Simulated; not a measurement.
## Gap series from Nb(110) / 4.75 Å vacuum / Nb(110)

The current across several gaps between the same faces, first Nb(110) / 4.75 Å vacuum / Nb(110).

Main program and level: unnamed code; plane-wave DFT, PBE, PAW files; density and current solved under bias between two reservoirs (Landauer), atoms on ideal sites; PAW set soft_1.

## Step 1: Set-up

The cell holds 22 atoms: 22 Nb. Its edges and angles: a = 2.863 Å, b = 2.863 Å, c = 65.508 Å, α = 90.0°, β = 90.0°, γ = 109.5°. It derives from Nb. Regions: left lead, 11 atoms (11 Nb); right lead, 11 atoms (11 Nb). Vacuum lies along c.

## Step 2: The sweep at 4.75 Å

The density is solved on a 7×7 mesh with one point along the slab's normal, since vacuum closes the cell; the transmission takes a finer 16×16 mesh, because tunnelling weighs small parts of the zone. The current is taken at 300 K, and the energy step of 0.036 eV resolves that Fermi function; the density is filled with the wider smearing of 0.1 eV, which the coarser mesh needs. The outer part of each lead acts as a reservoir.

The input, input.yaml:

```yaml
crystal:
  lattice:
    - [1.65315, -2.3379071506, 0.0]
    - [1.65315, 2.3379071506, 0.0]
    - [0.0, 0.0, 65.5081430127]
  atoms:
    - { symbol: Nb, position: [0.0, 0.0, 0.1068569445] }
    - { symbol: Nb, position: [0.5, 0.5, 0.1425457465] }
    - { symbol: Nb, position: [0.0, 0.0, 0.1782345486] }
    - { symbol: Nb, position: [0.5, 0.5, 0.2139233507] }
    - { symbol: Nb, position: [0.0, 0.0, 0.2496121528] }
    - { symbol: Nb, position: [0.5, 0.5, 0.2853009549] }
    - { symbol: Nb, position: [0.0, 0.0, 0.3209897569] }
    - { symbol: Nb, position: [0.5, 0.5, 0.356678559] }
    - { symbol: Nb, position: [0.0, 0.0, 0.3923673611] }
    - { symbol: Nb, position: [0.5, 0.5, 0.4280561632] }
    - { symbol: Nb, position: [0.0, 0.0, 0.4637449653] }
    - { symbol: Nb, position: [0.0, 0.0, 0.5362550347] }
    - { symbol: Nb, position: [0.5, 0.5, 0.5719438368] }
    - { symbol: Nb, position: [0.0, 0.0, 0.6076326389] }
    - { symbol: Nb, position: [0.5, 0.5, 0.643321441] }
    - { symbol: Nb, position: [0.0, 0.0, 0.6790102431] }
    - { symbol: Nb, position: [0.5, 0.5, 0.7146990451] }
    - { symbol: Nb, position: [0.0, 0.0, 0.7503878472] }
    - { symbol: Nb, position: [0.5, 0.5, 0.7860766493] }
    - { symbol: Nb, position: [0.0, 0.0, 0.8217654514] }
    - { symbol: Nb, position: [0.5, 0.5, 0.8574542535] }
    - { symbol: Nb, position: [0.0, 0.0, 0.8931430555] }
kpoints:
  mp_grid: { grid: [7, 7, 1] }
hamiltonian:
  xc: pbe
  pseudopotentials: { kind: paw, paw: { folder: soft_1 } }
scf:
  occupations: { method: fermi_dirac, width: 0.1 }
  max_iter: 80
output:
  current_voltage:
    leads: [[4, 6], [15, 17]]
    bias: [0.6]
    kmesh: [16, 16]
    de: 0.036
    electrode_ends: [10, 11]
  write_potential: true
  write_density: true
  volumetric_format: npy
  elf: true
```

Started as:

```
> dft run input.yaml --threads 4 --pin off --max-ram 15360MiB --backend cpu --events-out ev --progress --plain --runs-dir out
```

Numbers of over 12 decimals in the logs are rounded to 6 here.

What it wrote:

```text
Engine: dft, aarch64-unknown-linux-gnu
Pseudopotentials: kind: paw
Pseudopotential: Nb, paw, valence charge 13, recommended cutoff 420 eV (normal), soft_1/Nb.paw
Functional definition: PBE
  parameter kappa = 0.804
  parameter beta = 0.066725
  exchange = pbe_x(kappa = kappa, mu = beta*pi^2/3)
  correlation = pbe_c(beta = beta)
Crystal: 22 atoms, lattice volume = 506.366 Å³
Basis set: ecut = 420 eV, 9941 PW (Γ)
Bands: 172, of which v1, the nominal top of the filled ones, is band 143 counted from 1 (142 counted from 0)
Symmetry: 8 space group operations
Space group: Cmmm (ITA 65), of the structure as read, at distance tolerance 8.0e-5 Å
k-points: 16 of 49
Non-local potential: Nb, projectors of the file, l = 0: 3, l = 1: 2, l = 2: 2, l = 3: 1
PAW form: soft (Blöchl's): semilocal exchange-correlation on the pseudo side does not see the compensation charge
PAW one-centre angular grid: Nb, 590 points (default); XC on 64 Gauss nodes
Initial density: superposition of atomic densities (neutral atoms: chi_scale 0, normalization atom)
Initial wavefunctions: pseudopotential atomic-orbital guess
Functional: x = pbe(κ = 0.804, μ = 0.219515), c = pbe(β = 0.066725)
SCF iter   1: F=—  HF=-100163.747153 eV  |F-HF|=—  |Δ(HF+E_count)|=         —  Δρ=7.80e-2  dr2=5.94e2  ethr=3.10e-3  ⟨swp⟩=7.6  Hψ=11916  notcnv=0  defer=1
preconditioner: auto → LDOS  [metal: Δε(μ)=0.002 eV  Ē_g=3.867 eV  σ=0.100 eV  W_gap=0.01  n_scr=118 (ndim 8)  ℏωp=17.3 eV  f_vac=0.172  D(μ)=20.10/eV (n_scr^D=162)  β→1.0]
SCF iter   2: F=—  HF=-100157.079758 eV  |F-HF|=—  |Δ(HF+E_count)|=    6.67e0  Δρ=5.26e-2  dr2=1.01e3  ethr=3.10e-3  ⟨swp⟩=11.5  Hψ=15642  notcnv=0  defer=37
SCF iter   3: F=—  HF=-100147.606581 eV  |F-HF|=—  |Δ(HF+E_count)|=    9.47e0  Δρ=1.49e-2  dr2=9.53e0  ethr=3.10e-3  ⟨swp⟩=9.3  Hψ=9737  notcnv=0  defer=15
SCF iter   4: F=—  HF=-100147.688390 eV  |F-HF|=—  |Δ(HF+E_count)|=   8.18e-2  Δρ=5.70e-3  dr2=2.29e0  ethr=3.10e-3  ⟨swp⟩=3.5  Hψ=4026  notcnv=0  defer=12
SCF iter   5: F=—  HF=-100147.629491 eV  |F-HF|=—  |Δ(HF+E_count)|=   5.89e-2  Δρ=1.74e-3  dr2=6.34e-1  ethr=8.00e-4  ⟨swp⟩=3.8  Hψ=3898  notcnv=0  defer=25
SCF iter   6: F=—  HF=-100147.594655 eV  |F-HF|=—  |Δ(HF+E_count)|=   3.48e-2  Δρ=7.31e-4  dr2=3.84e-2  ethr=2.22e-4  ⟨swp⟩=2.1  Hψ=3320  notcnv=0  defer=15
SCF iter   7: F=—  HF=-100147.584978 eV  |F-HF|=—  |Δ(HF+E_count)|=   9.68e-3  Δρ=9.26e-4  dr2=5.79e-2  ethr=1.34e-5  ⟨swp⟩=2.9  Hψ=4488  notcnv=0  defer=15
SCF iter   8: F=—  HF=-100147.582618 eV  |F-HF|=—  |Δ(HF+E_count)|=   2.36e-3  Δρ=1.73e-4  dr2=9.54e-4  ethr=1.34e-5  ⟨swp⟩=2.1  Hψ=3591  notcnv=0  defer=13
SCF iter   9: F=—  HF=-100147.583171 eV  |F-HF|=—  |Δ(HF+E_count)|=   5.53e-4  Δρ=8.96e-5  dr2=1.24e-4  ethr=3.34e-7  ⟨swp⟩=3.2  Hψ=4939  notcnv=0  defer=13
SCF iter  10: F=—  HF=-100147.583152 eV  |F-HF|=—  |Δ(HF+E_count)|=   1.91e-5  Δρ=2.76e-5  dr2=2.04e-5  ethr=4.35e-8  ⟨swp⟩=2.2  Hψ=4611  notcnv=0  defer=13
SCF iter  11: F=—  HF=-100147.582632 eV  |F-HF|=—  |Δ(HF+E_count)|=   5.19e-4  Δρ=7.52e-6  dr2=9.31e-7  ethr=7.14e-9  ⟨swp⟩=2.4  Hψ=3864  notcnv=0  defer=13
SCF iter  12: F=—  HF=-100147.582632 eV  |F-HF|=—  |Δ(HF+E_count)|=   2.44e-7  Δρ=3.12e-6  dr2=2.56e-7  ethr=3.26e-10  ⟨swp⟩=3.4  Hψ=5383  notcnv=0  defer=13
SCF iter  13: F=-100147.582632 eV  HF=-100147.582632 eV  |F-HF|=2.65e-9  |Δ(HF+E_count)|=   2.62e-9  Δρ=1.04e-6  dr2=1.49e-8  ethr=3.50e-11  ⟨swp⟩=15.9  Hψ=9854  notcnv=0
SCF 1 converged in 13 iterations: F = -100147.582632 eV  dr2 = 1.49e-8
  greatest PAW one-centre occupation: 0.998 electrons in one spin orbital (limit 2), on the Nb atom at site 20 (counted from 0), in its partial waves of l = 0
bias +0 V, iteration  1: dr2 1.15e-1 eV, mean Fermi level 13.0631 eV
bias +0 V, iteration  2: dr2 1.83e-3 eV, mean Fermi level 13.0624 eV
bias +0 V, iteration  3: dr2 5.16e-4 eV, mean Fermi level 13.0636 eV
bias +0 V, iteration  4: dr2 3.64e-5 eV, mean Fermi level 13.0634 eV
bias +0 V, iteration  5: dr2 2.69e-6 eV, mean Fermi level 13.0635 eV
bias +0 V, iteration  6: dr2 2.23e-7 eV, mean Fermi level 13.0635 eV
bias +0 V, iteration  7: dr2 1.67e-8 eV, mean Fermi level 13.0636 eV
bias +0.6 V, iteration  1: dr2 1.40e3 eV, mean Fermi level 13.1237 eV
bias +0.6 V, iteration  2: dr2 2.80e2 eV, mean Fermi level 13.0661 eV
bias +0.6 V, iteration  3: dr2 9.94e-1 eV, mean Fermi level 13.0563 eV
bias +0.6 V, iteration  4: dr2 1.61e-1 eV, mean Fermi level 13.0552 eV
bias +0.6 V, iteration  5: dr2 1.92e-2 eV, mean Fermi level 13.0558 eV
bias +0.6 V, iteration  6: dr2 1.15e-2 eV, mean Fermi level 13.0556 eV
bias +0.6 V, iteration  7: dr2 3.45e-3 eV, mean Fermi level 13.0556 eV
bias +0.6 V, iteration  8: dr2 4.93e-5 eV, mean Fermi level 13.0556 eV
bias +0.6 V, iteration  9: dr2 6.49e-5 eV, mean Fermi level 13.0556 eV
bias +0.6 V, iteration 10: dr2 8.45e-7 eV, mean Fermi level 13.0556 eV
bias +0.6 V, iteration 11: dr2 1.21e-7 eV, mean Fermi level 13.0556 eV
bias +0.6 V, iteration 12: dr2 9.38e-8 eV, mean Fermi level 13.0556 eV
transmission: 303 of 2993 steps passed
transmission: 599 of 2993 steps passed
[...]
transmission: 2993 of 2993 steps passed
WARN: The output density's exchange-correlation potential varies sharply where the density is thin. Do not read a vacuum level from v_tot or v_xc, or from such a field of the output density. On a cell that repeats whose density bears no net charge and no dipole along the vacuum's axis use v_es (v_loc + v_h of the components); under efield.dipole_correction with no amplitude use v_es + v_field, which holds any externa [...]
SCF converged after 13 iterations
Free energy (F): -100147.582632 eV
Harris-Foulkes:  -100147.582632 eV  (|F-HF|=2.65e-9)
Internal energy: -100146.458655 eV  (E = F + TS)
E sigma→0 (E₀):  -100147.020644 eV
Entropy (-TS):   -1.123977 eV (-51.090 meV/atom)
Fermi energy:    13.060131 eV
--- Per-component energies (eV) ---
  E_band       = -2840.963930
  E_kinetic    = 8199.170380
  E_local      = -293540.593987  (includes V_loc(G=0)·N_el)
  E_nonlocal   = 2091.944268
  E_hartree    = 143703.327335
  E_xc         = -3640.072542
  E_vxc        = -4406.329191  (∫ρ·V_xc dr)
  E_paw        = -67808.907120  (= ΣΔE_a)
  E_vpaw       = -2591.863353  (= ΣTr[D̂ρ^β])
  E_aug_tail   = 0.000839  (compensation charges beyond the density's cutoff)
  E_ewald      = 110848.672173
  E_smearing   = -1.123977  (= −TS)
  E_closure    = -0.000000  (closes the sum)
  Σ components = -100147.582632   (vs F -100147.582632, Δ=0.00e0)
--- Band table (eV; the first three rows and the last of 16) ---
  k-point 0: bands = [... 139 lower, 13.2574, 13.2578, 13.3643, 13.3657, 13.3884, 13.3884, 13.4111, 13.4180, ... 25 higher]
  k-point 1: bands = [... 139 lower, 12.9651, 12.9656, 13.0458, 13.0471, 13.0934, 13.1255, 13.1576, 13.2203, ... 25 higher]
  k-point 2: bands = [... 139 lower, 12.7511, 12.7672, 12.7965, 12.8396, 12.8661, 12.8681, 12.9414, 12.9511, ... 25 higher]
  k-point 15: bands = [... 139 lower, 13.9614, 14.0687, 14.1550, 14.5728, 14.7278, 14.7312, 14.7766, 14.7866, ... 25 higher]
--- Current–voltage curve ---
  leads      : [4, 6] from 7.00 to 30.38 and [15, 17] from 35.13 to 58.51 Å, reservoirs outside 21.88 and 43.63
  electrodes : end at 30.38 and 35.13 Å
  density    : 299 bands, filled at a thermal energy of 1.000e-1 eV; current at 300 K
  bias (V)   current (A)   every other point   every other energy   edges, levels   drop (V)   electrons moved   misfit (meV)   iterations
        +0      0.0000e0            0.0000e0             0.0000e0        0.0000e0     +0.000            0.00e0           37.6   7
      +0.6     9.6272e-6           8.5938e-6            9.6584e-6       2.2476e-7     +0.546           4.21e-3           55.2   12
  At 0 V the conductance is 3.0786e-5 S, 3.9828e14 S/m².
```

Run time: 13 min. Hardware: 4 threads of Arm Neoverse V1, shared host; peak memory 5.5 GiB.

Numbers from this step:

```yaml
free_energy: -100147.5826 eV
energy_at_zero_smearing: -100147.0206 eV
fermi_energy: 13.06 eV
conductance_at_0_v: 3.98e14 S/m²
conductance_at_0_v_per_cell: 0.3973 G₀
current_at_0p6_v: 9.63e-6 A
voltage_drop_at_0p6_v: 0.5459 V
cell_area: 7.730 Å²
i_v_at_the_lowest_positive_bias_per_cell: 0.2071 G₀
```

Cell area 7.730 Å². Current through one cell, I against bias:

| bias (V) | current through one cell, I (μA) |
| --- | --- |
| 0.000 | 0 |
| 0.600 | 9.63 |

Curves for up to five of the biases; the window between the two Fermi levels is ±V/2. Transmission per spin, zone mean against energy, zero at the mean Fermi level; read off at these points:

| energy (eV) | 0 V | 0.6 V |
| --- | --- | --- |
| -0.576 | - | 0.187 |
| -0.540 | - | 0.190 |
| -0.504 | - | 0.182 |
| -0.468 | - | 0.193 |
| -0.432 | - | 0.197 |
| -0.396 | - | 0.203 |
| -0.360 | - | 0.205 |
| -0.324 | - | 0.208 |
| -0.288 | 0.358 | 0.226 |
| -0.252 | 0.374 | 0.215 |
| -0.216 | 0.361 | 0.208 |
| -0.180 | 0.382 | 0.193 |
| -0.144 | 0.403 | 0.196 |
| -0.108 | 0.402 | 0.199 |
| -0.072 | 0.387 | 0.218 |
| -0.036 | 0.388 | 0.228 |
| 0.000 | 0.397 | 0.250 |
| 0.036 | 0.398 | 0.250 |
| 0.072 | 0.405 | 0.252 |
| 0.108 | 0.408 | 0.241 |
| 0.144 | 0.377 | 0.223 |
| 0.180 | 0.366 | 0.171 |
| 0.216 | 0.379 | 0.157 |
| 0.252 | 0.362 | 0.155 |
| 0.288 | 0.362 | 0.155 |
| 0.324 | - | 0.125 |
| 0.360 | - | 0.108 |
| 0.396 | - | 0.118 |
| 0.432 | - | 0.125 |
| 0.468 | - | 0.130 |
| 0.504 | - | 0.133 |
| 0.540 | - | 0.135 |
| 0.576 | - | 0.141 |

The open channels of the leads at 0 V, zone mean by energy, zero at the Fermi level:

| energy (eV) | channels left | channels right |
| --- | --- | --- |
| -0.288 | 2.25 | 2.25 |
| -0.252 | 2.18 | 2.18 |
| -0.216 | 2.04 | 2.04 |
| -0.180 | 2.16 | 2.16 |
| -0.144 | 2.14 | 2.14 |
| -0.108 | 2.00 | 2.00 |
| -0.072 | 1.97 | 1.97 |
| -0.036 | 1.93 | 1.93 |
| 0.000 | 1.94 | 1.94 |
| 0.036 | 1.89 | 1.89 |
| 0.072 | 1.83 | 1.83 |
| 0.108 | 1.75 | 1.75 |
| 0.144 | 1.63 | 1.63 |
| 0.180 | 1.58 | 1.58 |
| 0.216 | 1.53 | 1.53 |
| 0.252 | 1.50 | 1.50 |
| 0.288 | 1.38 | 1.38 |

The Hartree potential energy less that at 0 V, planar mean, 0.6 V by z:

z (Å), Hartree potential energy less that at 0 V, planar mean, 0.6 V (eV) and a bar from the least value:
```
      0.0     -0.009 ###############
      2.5      0.147 #######################
      5.0      0.283 ##############################
      7.5      0.292 ##############################
     10.0      0.291 ##############################
     12.5      0.289 ##############################
     15.0      0.283 ##############################
     17.5      0.272 #############################
     20.0      0.255 ############################
     22.5      0.261 ############################
     25.0      0.263 #############################
     27.5      0.258 ############################
     30.0      0.245 ############################
     32.5      0.077 ###################
     35.0     -0.102 ##########
     37.5     -0.247 ###
     40.0     -0.286 #
     42.5     -0.276 ##
     45.0     -0.287 #
     47.5     -0.291 #
     50.0     -0.296 #
     52.5     -0.303 
     55.0     -0.305 
     57.5     -0.307 
     60.0     -0.311 
     62.5     -0.196 ######
     65.0     -0.040 #############
```

Electrostatic potential energy in the ca plane at fractional y = 0.000, with atoms of Nb within 0.2 Å of it. With pseudopotentials it is smooth inside the atoms' cores, unlike the true potential.

Ten even steps from '0' (-55 eV) to '9' (18 eV), each cell a mean:
```
99730015899999973001589999996200268999999999
99863247999999985334799999998533579999999999
99987778999999998778999999999877899999999999
99998899999999999889999999999988999999999999
99998889999999998888999999999888899999999999
99875568999999987556899999998755689999999999
99841026899999974113689999997311378999999999
99730005899999972001589999996100168999999999
```
Columns run along c (16.0 Å, from fractional 0.73 to 0.97 of the cell; values clipped at the 3rd and 97th percentile), rows up along a (2.9 Å). Atoms in or near the plane, at fractional coordinates: Nb at (0.75, 0.00), Nb at (0.82, 0.00), Nb at (0.89, 0.00).

Valence density in the ca plane at fractional y = 0.000, with atoms of Nb within 0.2 Å of it. It is the smooth field of the valence electrons, not physical close to the nuclei.

Values in e/Å³, 5 rows by 16 columns, each cell a mean:
```
0.3 3.1 2.5 0.2 0.2 0.6 4.1 1.2 0.2 0.2 1.6 3.9 0.3 0.0 0.0 0.0
0.2 0.7 0.5 0.2 0.3 0.3 0.8 0.3 0.2 0.2 0.4 0.8 0.1 0.0 0.0 0.0
0.2 0.3 0.3 0.2 0.3 0.2 0.3 0.2 0.3 0.2 0.2 0.3 0.1 0.0 0.0 0.0
0.2 1.3 1.0 0.2 0.2 0.3 1.7 0.5 0.2 0.2 0.7 1.7 0.2 0.0 0.0 0.0
0.3 3.6 3.0 0.2 0.2 0.8 4.7 1.5 0.2 0.2 2.0 4.5 0.4 0.0 0.0 0.0
```
Columns run along c (16.0 Å, from fractional 0.73 to 0.97 of the cell), rows up along a (2.9 Å). Atoms in or near the plane, at fractional coordinates: Nb at (0.75, 0.00), Nb at (0.82, 0.00), Nb at (0.89, 0.00).

ELF in the ca plane at fractional y = 0.000, with atoms of Nb within 0.2 Å of it. It is the smooth field of the valence electrons, not physical close to the nuclei.

Ten even steps from '0' (0.00) to '9' (0.74), each cell a mean:
```
54388696355445449769635545644976961000000000
54358973354345426997335434543699731111000000
45434433454335533443355433553345322221000000
46643335654334654333565433465433334432100000
46533334554335653333465433464333333321100000
55336753454335534775345434553477521111000000
54379995355445438999435444644899941110000000
54496287355455349539735545645954971000000000
```
Columns run along c (16.0 Å, from fractional 0.73 to 0.97 of the cell), rows up along a (2.9 Å). Atoms in or near the plane, at fractional coordinates: Nb at (0.75, 0.00), Nb at (0.82, 0.00), Nb at (0.89, 0.00).

I/V at 0.6 V is 0.2071 G0 per cell. The conductance at 0 V is 1.9 times that: the 0 V transmission averaged over ±0.3 eV is 0.38; the step from there to 0.21 is the change of the transmission under bias.

By hand: at 0.6 V the transmission averages 0.208 per spin between −V/2 and V/2, so I ≈ G0 T V = 7.748×10⁻⁵ S × 0.208 × 0.6 V = 9.7e-6 A, against 9.6e-6 A from the program's sum.

## Step 3: The sweep at 6.5 Å, gap 6.5 A, plane to plane

The electrodes are moved to 6.5 Å; the physical settings stay.

The cell differs from the one that the last finished run ended in (c 65.508 → 67.258 Å).

The input, input.yaml:

```yaml
crystal:
  lattice:
    - [1.65315, -2.3379071506, 0.0]
    - [1.65315, 2.3379071506, 0.0]
    - [0.0, 0.0, 67.2581430127]
  atoms:
    - { symbol: Nb, position: [0.0, 0.0, 0.1040766171] }
    - { symbol: Nb, position: [0.5, 0.5, 0.1388368268] }
    - { symbol: Nb, position: [0.0, 0.0, 0.1735970364] }
    - { symbol: Nb, position: [0.5, 0.5, 0.208357246] }
    - { symbol: Nb, position: [0.0, 0.0, 0.2431174557] }
    - { symbol: Nb, position: [0.5, 0.5, 0.2778776653] }
    - { symbol: Nb, position: [0.0, 0.0, 0.3126378749] }
    - { symbol: Nb, position: [0.5, 0.5, 0.3473980846] }
    - { symbol: Nb, position: [0.0, 0.0, 0.3821582942] }
    - { symbol: Nb, position: [0.5, 0.5, 0.4169185038] }
    - { symbol: Nb, position: [0.0, 0.0, 0.4516787135] }
    - { symbol: Nb, position: [0.0, 0.0, 0.5483212865] }
    - { symbol: Nb, position: [0.5, 0.5, 0.5830814962] }
    - { symbol: Nb, position: [0.0, 0.0, 0.6178417058] }
    - { symbol: Nb, position: [0.5, 0.5, 0.6526019154] }
    - { symbol: Nb, position: [0.0, 0.0, 0.6873621251] }
    - { symbol: Nb, position: [0.5, 0.5, 0.7221223347] }
    - { symbol: Nb, position: [0.0, 0.0, 0.7568825443] }
    - { symbol: Nb, position: [0.5, 0.5, 0.791642754] }
    - { symbol: Nb, position: [0.0, 0.0, 0.8264029636] }
    - { symbol: Nb, position: [0.5, 0.5, 0.8611631732] }
    - { symbol: Nb, position: [0.0, 0.0, 0.8959233829] }
kpoints:
  mp_grid: { grid: [7, 7, 1] }
hamiltonian:
  xc: pbe
  pseudopotentials: { kind: paw, paw: { folder: soft_1 } }
scf:
  occupations: { method: fermi_dirac, width: 0.1 }
  max_iter: 80
output:
  current_voltage:
    leads: [[4, 6], [15, 17]]
    bias: [0.6]
    kmesh: [16, 16]
    de: 0.036
    electrode_ends: [10, 11]
  write_potential: true
  write_density: true
  volumetric_format: npy
```

What it wrote:

```text
[...]
Crystal: 22 atoms, lattice volume = 519.894 Å³
Basis set: ecut = 420 eV, 10179 PW (Γ)
Bands: 172, of which v1, the nominal top of the filled ones, is band 143 counted from 1 (142 counted from 0)
Symmetry: 8 space group operations
[...]
k-points: 16 of 49
[...]
k-point 2: bands = [... 139 lower, 12.2649, 12.3200, 12.3239, 12.4065, 12.4107, 12.4175, 12.4299, 12.4985, ... 25 higher]
  k-point 15: bands = [... 139 lower, 13.5089, 13.6674, 13.6756, 14.2620, 14.2759, 14.2760, 14.2886, 14.3326, ... 25 higher]
--- Current–voltage curve ---
[...]
electrodes : end at 30.38 and 36.88 Å
  density    : 303 bands, filled at a thermal energy of 1.000e-1 eV; current at 300 K
[...]
At 0 V the conductance is 4.1248e-6 S, 5.3362e13 S/m².
[key lines of the parts left out:]
SCF converged after 13 iterations
Free energy (F): -100147.388270 eV
Fermi energy:    12.605405 eV
```

Wall time 14 min (4 threads); peak memory 5.1 GiB.

This step gave:

- free energy: -100147.3883 eV
- energy at zero smearing: -100146.8235 eV
- Fermi energy: 12.61 eV
- conductance at 0 V: 5.34e13 S/m²
- conductance at 0 V per cell: 0.05324 G₀
- current at 0.6 V: 1.10e-6 A
- voltage drop at 0.6 V: 0.5921 V
- I/V at the lowest positive bias, per cell: 0.02374 G₀

[end of part 1 of 2]

[Logs are printed without paths, hosts, clocks, repeated set-up lines and the standing remarks that a program may print on its own settings, such as how far it seeks lower states.]

[Hosts, paths, dates, database ids (printed as entryN), source tags and the programs' standing remarks are cut or masked in the printed files.]
